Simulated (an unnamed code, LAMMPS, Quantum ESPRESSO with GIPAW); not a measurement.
# Melt-quench, DFT and GIPAW on a model amorphous boron-doped silica

Wanted: shifts and quadrupolar couplings for each kind of site, and the spectra that follow. The system is an amorphous boron-doped silica of 43 atoms, Si11B4O28.

Report form: the programs' logs are mostly left out.

## Step 1: A classical quench

A glass has no crystal structure to start from, so one is made by melting and cooling. A pair potential does this in seconds, where DFT would need days.

11 SiO2 and 2 B2O3 are placed at random in a cube, melted at 2600 K and cooled at 100 K/ps under a pair potential with partial charges, then annealed from 600 K and put through a short minimisation. The parameters are a working set for making starting structures, not a validated force field for this composition.

Contents of glass.data:

```
glass

43 atoms
3 atom types

0 8.5704 xlo xhi
0 8.5704 ylo yhi
0 8.5704 zlo zhi

Masses

1 28.085 # Si
2 10.810 # B
3 15.999 # O

Atoms # charge

1 1 1.8900 1.3329 1.9548 1.8179
2 1 1.8900 1.9875 6.5993 6.7157
3 1 1.8900 5.3003 7.4129 0.7778
4 1 1.8900 1.3836 4.0245 3.2718
5 1 1.8900 6.8220 3.5391 3.2872
6 1 1.8900 5.6372 4.4069 0.4230
7 1 1.8900 3.9477 3.0801 5.6874
8 1 1.8900 7.3929 5.4873 1.0889
9 1 1.8900 6.4809 8.2982 4.4559
10 1 1.8900 4.9963 1.8256 3.8605
11 1 1.8900 6.3020 0.2896 7.0872
12 2 1.4175 0.0606 4.1811 1.9035
13 2 1.4175 3.4366 8.4074 1.8014
14 2 1.4175 1.3941 8.2796 6.2733
15 2 1.4175 3.0919 4.1919 2.5497
16 3 -0.9450 3.1516 5.7790 8.1402
17 3 -0.9450 8.4365 8.0837 1.0826
18 3 -0.9450 2.5461 4.5745 6.0262
19 3 -0.9450 7.7535 1.1562 3.8678
20 3 -0.9450 0.0722 6.2638 5.3593
21 3 -0.9450 1.6548 0.0880 8.3128
22 3 -0.9450 0.4597 5.4889 0.2791
23 3 -0.9450 3.0827 1.6457 3.4319
24 3 -0.9450 3.4601 7.2898 4.4393
[... 16 lines left out ...]
41 3 -0.9450 6.3168 5.5829 6.8746
42 3 -0.9450 3.4940 7.5061 6.5164
43 3 -0.9450 4.2679 2.0193 1.8447
```

Contents of in.glass:

```
units metal
atom_style charge
boundary p p p
read_data glass.data
pair_style hybrid/overlay coul/dsf 0.25 8.0 buck 7.0 pedone 4.0
pair_coeff * * coul/dsf
pair_coeff 1 1 pedone 0.0 1.0 1.0 20.0 # short-range wall
pair_coeff 1 2 buck 337.7 0.29 0.0 # Si-B
pair_coeff 1 2 pedone 0.0 1.0 1.0 20.0 # short-range wall
pair_coeff 1 3 buck 50306.1 0.161 46.2978 # Si-O
pair_coeff 1 3 pedone 0.0 1.0 1.0 0.3 # short-range wall
pair_coeff 2 2 buck 484.4 0.35 0.0 # B-B
pair_coeff 2 2 pedone 0.0 1.0 1.0 20.0 # short-range wall
pair_coeff 2 3 buck 206941.81 0.124 35.0018 # B-O
pair_coeff 2 3 pedone 0.0 1.0 1.0 0.3 # short-range wall
pair_coeff 3 3 buck 9022.79 0.265 85.0921 # O-O
pair_coeff 3 3 pedone 0.0 1.0 1.0 30.0 # short-range wall
neigh_modify every 1 delay 0 check yes one 4000
minimize 1e-6 1e-6 300 3000
reset_timestep 0
timestep 0.001
velocity all create 2600 5319 mom yes rot yes
thermo_style custom step temp pe press vol density
thermo 5000
fix 1 all nvt temp 2600 2600 0.1
run 20000
unfix 1
timestep 0.002
thermo 958
dump 1 all custom 2300 quench.dump id type xs ys zs
dump_modify 1 sort id
fix 2 all nvt temp 2600 300 0.1
run 11500
unfix 2
undump 1
thermo 2500
fix 3 all nvt temp 600 300 0.1
run 15000
unfix 3

minimize 1e-10 1e-8 2000 20000
write_dump all custom final.dump id type xs ys zs modify sort id
```

On the command line:

```bash
> lmp -in in.glass -log none -nocite
```

## Step 2: Relaxing the model

NMR parameters follow bond lengths and angles closely, so the start is relaxed by DFT first. Cell and atoms are free.

This step: DFT, PBE, plane waves, PAW, scalar-relativistic, relaxation; PAW set soft_1 (unnamed code).

Contents of input.yaml:

```yaml
crystal:
  lattice:
    - [8.5704, 0.0, 0.0]
    - [0.0, 8.5704, 0.0]
    - [0.0, 0.0, 8.5704]
  atoms:
    - { symbol: Si, position: [0.223355, 0.95091, 0.240308] }
    - { symbol: Si, position: [0.358902, 0.799212, 0.837282] }
    - { symbol: Si, position: [0.859324, 0.9045, 0.105717] }
    - { symbol: Si, position: [0.17723, 0.554963, 0.613873] }
    - { symbol: Si, position: [0.840925, 0.517151, 0.445072] }
    - { symbol: Si, position: [0.490343, 0.51952, 0.058078] }
    - { symbol: Si, position: [0.174439, 0.366386, 0.930037] }
    - { symbol: Si, position: [0.861593, 0.522908, 0.087046] }
[... 31 atom lines left out ...]
    - { symbol: O, position: [0.341775, 0.401343, 0.018871] }
    - { symbol: O, position: [0.67786, 0.476911, 0.041105] }
    - { symbol: O, position: [0.226474, 0.909244, 0.920752] }
    - { symbol: O, position: [0.455838, 0.576497, 0.237178] }
  symmetry: { detect: false }
kpoints:
  mp_grid: { grid: [2, 2, 2] }
scf:
  occupations: { method: fermi_dirac, width: 0.05 }
hamiltonian:
  xc: pbe
  pseudopotentials: { kind: paw, paw: { folder: soft_1 } }
output:
  forces: true
  stress: true
relax:
  f_tol: 0.04
  max_steps: 100
  escape_saddle: false
  cell: { stress_tol: 0.4, fix: [] }
```

On the command line:

```bash
> dft run input.yaml --threads 6 --pin off --max-ram 15360MiB --backend cpu --events-out ev --progress --plain --runs-dir out
```

Run time: 4.5 min. Hardware: 6 threads; peak memory 3 GiB; 7.9 min of CPU time.

Relaxation path:

| step | energy less that of the first step (eV) | largest force component (eV/Å) | pressure (GPa) | volume (Å³) |
| --- | --- | --- | --- | --- |
| 1 | 0.0000 | 1.6853 | -5.12 | 629.51 |
| 2 | -1.9479 | 1.0379 | -2.93 | 624.87 |
| 3 | -3.0985 | 1.0360 | 0.41 | 606.53 |
| 4 | -3.4967 | 0.2369 | 0.00 | 603.09 |
| 5 | -3.6592 | 0.1542 | -0.17 | 601.55 |
| 6 | -3.7363 | 0.1054 | 0.06 | 599.64 |
| 7 | -3.7476 | 0.0872 | 0.01 | 599.63 |
| 8 | -3.7503 | 0.0451 | -0.01 | 599.49 |
| 9 | -3.7522 | 0.0192 | -0.01 | 599.27 |
| 10* | -3.7879 | 0.0175 | 0.06 | 599.27 |

Relaxation steps marked * repeat the geometry before them on a plane-wave basis chosen anew for their cell, so energy and pressure can jump there.

```
     cell as run  before  after  change
           a (Å)   8.570  7.772  -9.3 %
           b (Å)   8.570  8.771  +2.3 %
           c (Å)   8.570  8.825  +3.0 %
           α (°)   90.00  88.00  -2.2 %
           β (°)   90.00  94.37  +4.9 %
           γ (°)   90.00  91.64  +1.8 %
volume (Å³/atom)   14.64  13.94  -4.8 %
```

The atoms that moved most (Å, as changes of fractional coordinates times the final cell):

| atom | dx | dy | dz | length |
| --- | --- | --- | --- | --- |
| O36 | 0.492 | -0.091 | 0.369 | 0.621 |
| O32 | 0.216 | 0.540 | -0.165 | 0.605 |
| O37 | 0.216 | -0.301 | -0.457 | 0.589 |
| O22 | -0.203 | -0.470 | 0.236 | 0.563 |
| O19 | 0.270 | 0.115 | -0.472 | 0.556 |
| O16 | -0.346 | 0.250 | 0.312 | 0.529 |
| O24 | -0.086 | -0.216 | 0.431 | 0.490 |
| O40 | -0.254 | 0.075 | 0.363 | 0.449 |

## Step 3: Field gradients

Quadrupolar couplings follow from the ground-state density, with its shape near the nuclei restored by PAW, so they come from a single point.

This step: DFT, PBE, plane waves, PAW, scalar-relativistic, field gradients; PAW set soft_1, on the relaxed atoms.

Contents of input.yaml:

```yaml
crystal:
  lattice:
    - [7.76449096, -0.11512721, -0.31421031]
    - [-0.11512721, 8.76885289, 0.15191257]
    - [-0.31421031, 0.15191257, 8.81858155]
  atoms:
    - { symbol: Si, position: [0.23180997, 0.91780582, 0.27210489] }
    - { symbol: Si, position: [0.33590977, 0.81601364, 0.84475216] }
[... 35 atom lines left out ...]
    - { symbol: O, position: [0.89744042, 0.49581192, 0.26269189] }
    - { symbol: O, position: [0.71354614, 0.3775582, 0.48428138] }
    - { symbol: O, position: [0.31082556, 0.40881657, 0.058829] }
    - { symbol: O, position: [0.64519209, 0.48530135, 0.03947544] }
    - { symbol: O, position: [0.18647807, 0.92511522, 0.8977908] }
    - { symbol: O, position: [0.46734886, 0.57834238, 0.26232734] }
  symmetry: { detect: false }
kpoints:
  mp_grid: { grid: [2, 2, 2] }
scf:
  occupations: { method: fixed }
hamiltonian:
  xc: pbe
  pseudopotentials: { kind: paw, frozen_core: stored, paw: { folder: soft_1 } }
output:
  forces: true
  stress: true
  efg: { quadrupole_moments_barn: { B: 0.04059, O: -0.02558 } }
  write_density: true
  write_potential: true
  elf: true
  volumetric_format: npy
```

It took 81 s on 6 threads; peak memory 2.9 GiB; 1.8 min of CPU time.

The largest coupling is 7.4 MHz, on O28 (bridging B-O-Si).

## Step 4: Ground state in pw.x

The magnetic response is built on the occupied wave functions of its own program, converged tightly since errors pass straight into the currents. One k-point at (¼, ¼, ¼) stands for the zone, which converges faster than Γ at the same cost.

A patched development version of Quantum ESPRESSO. The PAW files were made with ld1.x from the pslibrary 1.0.0 recipes, with GIPAW reconstruction switched on.

Contents of scf.in:

```
&control
  calculation = 'scf'
  prefix = 'x'
  outdir = './tmp/'
  pseudo_dir = './'
/
&system
  ibrav = 0
  nat = 43
  ntyp = 3
  ecutwfc = 50
  ecutrho = 330
  nbnd = 112
  nosym = .true.
/
&electrons
  conv_thr = 1.0d-09
  mixing_beta = 0.7
  electron_maxstep = 100
/
ATOMIC_SPECIES
  Si 28.085 Si.pbe-n-kjpaw_psl.1.0.0-gipaw.UPF
  B 10.810 B.pbe-n-kjpaw_psl.1.0.0-gipaw.UPF
  O 15.999 O.pbe-n-kjpaw_psl.1.0.0-gipaw.UPF
CELL_PARAMETERS angstrom
  7.76449096 -0.11512721 -0.31421031
  -0.11512721 8.76885289 0.15191257
  -0.31421031 0.15191257 8.81858155
ATOMIC_POSITIONS crystal
  Si 0.23180997 0.91780582 0.27210489
  Si 0.33590977 0.81601364 0.84475216
  Si 0.86400711 0.90120099 0.08482164
  Si 0.20640447 0.55584867 0.62780229
  Si 0.84162577 0.51883817 0.43508267
  Si 0.45703670 0.54363845 0.08189361
  Si 0.15383349 0.37090505 0.93192057
  Si 0.84727645 0.53638477 0.08293212
[... 31 atom lines left out ...]
  O 0.31082556 0.40881657 0.05882900
  O 0.64519209 0.48530135 0.03947544
  O 0.18647807 0.92511522 0.89779080
  O 0.46734886 0.57834238 0.26232734
K_POINTS crystal
  1
  0.25 0.25 0.25 1
```

On the command line:

```bash
> mpirun -np 6 pw.x -in scf.in > scf.out
```

## Step 5: Shieldings

Linear response to a magnetic field of long wavelength gives the induced current, and from it the shielding tensor of every atom at once.

Contents of nmr.in:

```
&inputgipaw
  job = 'nmr'
  prefix = 'x'
  tmp_dir = './tmp/'
  restart_mode = 'from_scratch'
  verbosity = 'low'
  q_gipaw = 0.01
  spline_ps = .true.
  conv_threshold = 1.0d-12
  use_nmr_macroscopic_shape = .false.
  pawproj(1) = .true.
  pawproj(2) = .true.
  pawproj(3) = .true.
/
```

On the command line:

```bash
> mpirun -np 6 gipaw.x -in nmr.in > nmr.out
```

This build of gipaw.x prints that it isn't audited and that its numbers are no references by themselves.

The f-sum rule, a check on cutoff and mesh, is missed by at most 0.053 electrons on its diagonal, or 0.001 an atom. Its off-diagonal terms don't vanish on a single k-point.

## Step 6: NMR parameters atom by atom

A spectrum shows classes of sites and no single atoms, so each atom is labelled by its neighbours.

To turn shieldings into shifts, lines fitted to measured solids are used. 29Si: δ = (307.6 − σ) / 1.246, zero at TMS, fitted to 11 measured sites in Al2Si2O5(OH)4, Al2SiO5, BaSiO3, Li2Si2O5, LiAlSi2O6, Mg3Si4O10(OH)2, Na2Si2O5, SiO2 and SrLi2SiO4 and others, with a scatter of 1.4 ppm (standard error over the points kept); 11B: δ = (94.1 − σ) / 0.982, zero at BF3·OEt2, fitted to 4 measured sites in BN, Ca(BH4)2, CaB2Si2O8 and Na2Al2B2O7, with a scatter of 0.19 ppm (standard error over the points kept); 17O: δ = (263.5 − σ) / 1.182, zero at liquid water, fitted to 7 measured sites in Al2O3, Li2SO4·H2O, MgO, Na2Si2O5 and SiO2, with a scatter of 5.0 ppm (standard error over the points kept). Those crystals were relaxed in atoms and cell by the unnamed code on the PAW set used for this model (soft_1). The σ that goes into the lines is σ_iso plus the shape term of a spherical sample, 7.0 ppm here. The silicon line rests on four-coordinate oxides alone. NaBH4 (an ordered model of a disordered phase, 8 ppm off the line) was left out of the boron fit. Of the shifts, some of 29Si (fitted from -108.5 to -68 ppm) lie beyond the fitted range, where the error can exceed the scatter.

The shieldings hold no macroscopic shape term. Neighbours count within bond cut-offs, each next neighbour once, also across a shared edge; Qn counts bridges to any network cation, and angles are those at anions between two network cations; modifiers count anions within a fixed reach (Li 2.6, Na and Ca 3.0, Sr 3.2, Ba 3.4, K 3.45 Å to O), and bonds to H stay out of an anion's mean; (×n) marks like atoms. Qn is a tetrahedron with n bridging anions; a number in brackets is a coordination number. C_Q is for 11B and 17O.

```csv
atom,surroundings,further,mean bond (Å),bridge angle (°),σ_iso (ppm),span (ppm),δ_iso (ppm),C_Q (MHz),η_Q
Si1,Q4,"next 2 B, 2 Si",1.636,140,433.6,23.3,-106.7,-,-
Si2,Q4,"next 1 B, 3 Si",1.629,147,436.0,7.5,-108.7,-,-
Si3,Q4,"next 1 B, 3 Si",1.632,155,447.8,23.5,-118.1,-,-
Si4,Q4,"next 1 B, 3 Si",1.632,146,432.3,21.0,-105.7,-,-
Si5,Q4,"next 1 B, 3 Si",1.631,141,431.9,34.5,-105.4,-,-
Si6,Q4,"next 1 B, 3 Si",1.630,143,431.1,28.0,-104.8,-,-
Si7,Q4,"next 1 B, 3 Si",1.634,145,432.9,19.6,-106.2,-,-
Si8,Q4,next 4 Si,1.635,149,439.1,24.8,-111.2,-,-
Si9,Q4,"next 2 B, 2 Si",1.624,137,427.5,53.7,-101.8,-,-
Si10,Q4,"next 1 B, 3 Si",1.634,138,426.7,34.5,-101.2,-,-
Si11,Q4,"next 1 B, 3 Si",1.631,142,431.5,29.5,-105.0,-,-
B12,B[3],next 3 Si,1.368,135,75.0,5.8,12.3,2.58,0.14
B13,B[3],next 3 Si,1.376,147,78.3,12.0,8.9,2.31,0.10
B14,B[3],next 3 Si,1.372,138,75.9,9.8,11.4,2.49,0.16
B15,B[3],next 3 Si,1.378,135,74.6,11.0,12.7,2.44,0.17
O16,bridging Si-O-Si,-,1.627,167,209.7,-,39.6,-6.82,0.09
O17,bridging Si-O-Si,-,1.625,160,206.8,-,42.0,-6.69,0.11
O18,bridging Si-O-Si,-,1.637,145,203.0,-,45.2,-6.42,0.09
O19,bridging Si-O-Si,-,1.633,127,193.3,-,53.5,-5.20,0.58
O20,bridging Si-O-Si,-,1.627,125,203.6,-,44.8,-5.25,0.42
O21,bridging Si-O-Si,-,1.630,157,207.3,-,41.6,-7.33,0.12
O22,bridging B-O-Si,-,1.499,134,164.9,-,77.5,-5.72,0.63
O23,bridging B-O-Si,-,1.505,144,180.0,-,64.8,-6.65,0.45
O24,bridging B-O-Si,-,1.510,145,169.8,-,73.3,-6.69,0.54
O25,bridging Si-O-Si,-,1.642,158,222.4,-,28.8,-7.14,0.03
O26,bridging Si-O-Si,-,1.631,148,205.7,-,43.0,-6.54,0.29
O27,bridging Si-O-Si,-,1.644,138,203.2,-,45.1,-6.46,0.28
O28,bridging B-O-Si,-,1.497,165,187.0,-,58.8,-7.39,0.50
O29,bridging Si-O-Si,-,1.624,148,210.8,-,38.6,-6.35,0.12
O30,bridging B-O-Si,-,1.498,148,159.0,-,82.5,-6.38,0.41
O31,bridging B-O-Si,-,1.509,134,182.1,-,62.9,-6.61,0.62
O32,bridging B-O-Si,-,1.491,150,177.0,-,67.3,-6.54,0.51
O33,bridging B-O-Si,-,1.503,123,177.0,-,67.3,-6.01,0.79
O34,bridging B-O-Si,-,1.497,138,180.2,-,64.6,-6.44,0.39
O35,bridging Si-O-Si,-,1.621,163,206.9,-,42.0,-6.66,0.08
O36,bridging B-O-Si,-,1.510,127,171.1,-,72.3,-6.06,0.14
O37,bridging Si-O-Si,-,1.638,148,211.1,-,38.4,-6.57,0.17
O38,bridging Si-O-Si,-,1.634,144,206.1,-,42.6,-6.39,0.24
O39,bridging Si-O-Si,-,1.630,133,210.0,-,39.4,-6.07,0.23
O40,bridging Si-O-Si,-,1.625,136,204.3,-,44.2,-5.71,0.26
O41,bridging Si-O-Si,-,1.639,136,209.3,-,39.9,-6.20,0.32
O42,bridging B-O-Si,-,1.506,127,169.3,-,73.8,-6.34,0.62
O43,bridging B-O-Si,-,1.500,134,174.4,-,69.4,-6.36,0.57
```

Gathered by surroundings (P_Q = |C_Q| (1 + η²/3)^½):

```csv
nucleus,surroundings,atoms,scale,mean (ppm),range (ppm),mean P_Q (MHz)
29Si,Q4,11,δ_iso,-106.8,-118.1 to -101.2,-
11B,B[3],4,δ_iso,11.3,8.9 to 12.7,2.46
17O,bridging B-O-Si,12,δ_iso,69.6,58.8 to 82.5,6.73
17O,bridging Si-O-Si,16,δ_iso,41.8,28.8 to 53.5,6.42
```

Simulated spectrum: 29Si MAS at 15 kHz, 7.05 T (59.7 MHz), lines broadened by 4 ppm; rigid lattice, with dipolar and J couplings left out.

δ (ppm), intensity and a bar:
```
    -84.5       0.00 
    -86.0       0.00 
    -87.4       0.00 
    -88.8       0.01 
    -90.3       0.01 
    -91.7       0.01 
    -93.2       0.01 
    -94.6       0.01 
    -96.0       0.02 #
    -97.5       0.05 #
    -98.9       0.13 ####
   -100.4       0.31 #########
   -101.8       0.46 ##############
   -103.2       0.62 ##################
   -104.7       0.91 ###########################
   -105.6       1.00 ##############################
   -106.1       0.97 #############################
   -107.6       0.70 #####################
   -109.0       0.44 #############
   -110.4       0.31 #########
   -111.9       0.22 ######
   -113.3       0.11 ###
   -114.8       0.07 ##
   -116.2       0.11 ###
   -117.7       0.17 #####
   -118.1       0.18 #####
   -119.1       0.15 #####
   -120.5       0.07 ##
   -122.0       0.02 #
   -123.4       0.01 
   -124.9       0.01 
   -126.3       0.00 
   -127.7       0.00 
   -129.2       0.00 
   -130.6       0.00 
   -132.1       0.00 
   -133.5       0.00 
   -134.8       0.00
```

Well-separated maxima, weaker and overlapping ones left out (ppm: height): -105.6: 1.00, -118.1: 0.18.

Simulated spectrum: 11B fast MAS, 9.4 T (128.4 MHz), central transition to second order, lines broadened by 1.2 ppm; rigid lattice, with dipolar and J couplings and satellite transitions left out.

δ (ppm), intensity and a bar:
```
     16.2       0.00 
     15.2       0.00 
     14.2       0.00 
     13.2       0.01 
     12.2       0.01 
     11.2       0.04 #
     10.2       0.20 ######
      9.2       0.52 ################
      8.2       0.83 #########################
      7.2       0.89 ###########################
      6.2       0.96 #############################
      5.6       1.00 ##############################
      5.2       0.97 #############################
      4.2       0.81 ########################
      3.2       0.74 ######################
      2.2       0.71 #####################
      1.2       0.72 ######################
      0.2       0.77 #######################
     -0.8       0.84 #########################
     -1.8       0.86 ##########################
     -2.4       0.91 ###########################
     -2.8       0.89 ###########################
     -3.8       0.65 ###################
     -4.8       0.25 #######
     -5.8       0.13 ####
     -6.8       0.12 ####
     -7.8       0.11 ###
     -8.8       0.10 ###
     -9.8       0.09 ###
    -10.8       0.07 ##
    -11.8       0.04 #
    -12.8       0.02 #
    -13.8       0.00 
    -14.8       0.00 
    -15.8       0.00 
    -16.8       0.00 
    -17.8       0.00 
    -18.7       0.00
```

Well-separated maxima, weaker and overlapping ones left out (ppm: height): 5.6: 1.00, -2.4: 0.91.

Simulated spectrum: 17O fast MAS, 23.5 T (135.7 MHz), central transition to second order, lines broadened by 8 ppm; rigid lattice, with dipolar and J couplings and satellite transitions left out.

δ (ppm), intensity and a bar:
```
    116.6       0.00 
    111.9       0.00 
    107.1       0.00 
    102.4       0.00 
     97.7       0.00 
     93.0       0.00 
     88.2       0.01 
     83.5       0.02 #
     78.8       0.07 ##
     74.1       0.15 ####
     69.3       0.29 #########
     64.6       0.44 #############
     59.9       0.55 #################
     55.2       0.62 ###################
     54.0       0.62 ###################
     50.4       0.60 ##################
     45.7       0.57 #################
     41.0       0.68 ####################
     36.3       0.93 ############################
     33.1       1.00 ##############################
     31.6       0.98 #############################
     26.8       0.83 #########################
     22.1       0.72 #####################
     17.4       0.48 ##############
     12.7       0.24 #######
      7.9       0.13 ####
      3.2       0.08 ##
     -1.5       0.03 #
     -6.2       0.02 
    -11.0       0.01 
    -15.7       0.00 
    -20.4       0.00 
    -25.1       0.00 
    -29.9       0.00 
    -34.6       0.00 
    -39.3       0.00 
    -44.0       0.00 
    -48.4       0.00
```

Well-separated maxima, weaker and overlapping ones left out (ppm: height): 54.0: 0.62, 33.1: 1.00.

## Step 7: Outcome

| Property | Result |
| --- | --- |
| non-bridging anions per network cation | 0.00 |
| share of four-coordinate boron | 0 of 4 |
| 29Si in Q4 | 11 atoms, mean δ_iso -106.8 ppm |
| 11B, B with 3 neighbours | 4 atoms, mean δ_iso 11.3 ppm, mean P_Q 2.46 MHz |
| 17O, bridging B-O-Si | 12 atoms, mean δ_iso 69.6 ppm, mean P_Q 6.73 MHz |
| 17O, bridging Si-O-Si | 16 atoms, mean δ_iso 41.8 ppm, mean P_Q 6.42 MHz |

**Reading.** The 43 atoms fall into 4 classes of surroundings; 29Si covers δ_iso -118.1 to -101.2 ppm over Q4. Over the 11 sites of class Q4, δ_iso falls with the mean bridging angle, by 0.84 ppm for each degree (correlation -0.93). The cell shrank by 4.8 % in volume. The shares of structural units belong to this one small cell, cooled at 100 K/ps, and are not those of a real glass; strain and the lack of motion tend to raise C_Q of tetrahedral and modifier sites. In tests on four oxide crystals this set-up gave field gradients 4 to 9 % above those of a second PAW code at oxygen, and 6 % below at Al in corundum. The response used a single k-point, (¼, ¼, ¼). In tests on three oxide cells of about 25 atoms that left errors of 1 to 3.5 ppm on Si and Al, under 1 ppm on B, Li and H and 5 to 12 ppm on O (r.m.s., against a shifted 2×2×2 mesh); other nuclei were not tested. Spans missed by up to 10 ppm on Si and Al and by tens of ppm on O, so none are given for anions.

[Logs are printed without paths, hosts, clocks, repeated set-up lines and the standing remarks that a program may print on its own settings, such as how far it seeks lower states.]

[Hosts, paths, dates, database ids (printed as entryN), source tags and the programs' standing remarks are cut or masked in the printed files.]

[Where a shifted k mesh is named, it is that of the shielding runs; field gradients and relaxations by the unnamed code can have run on the unshifted mesh.]

[This study's Quantum ESPRESSO runs used a patched development version (8.0dev).]
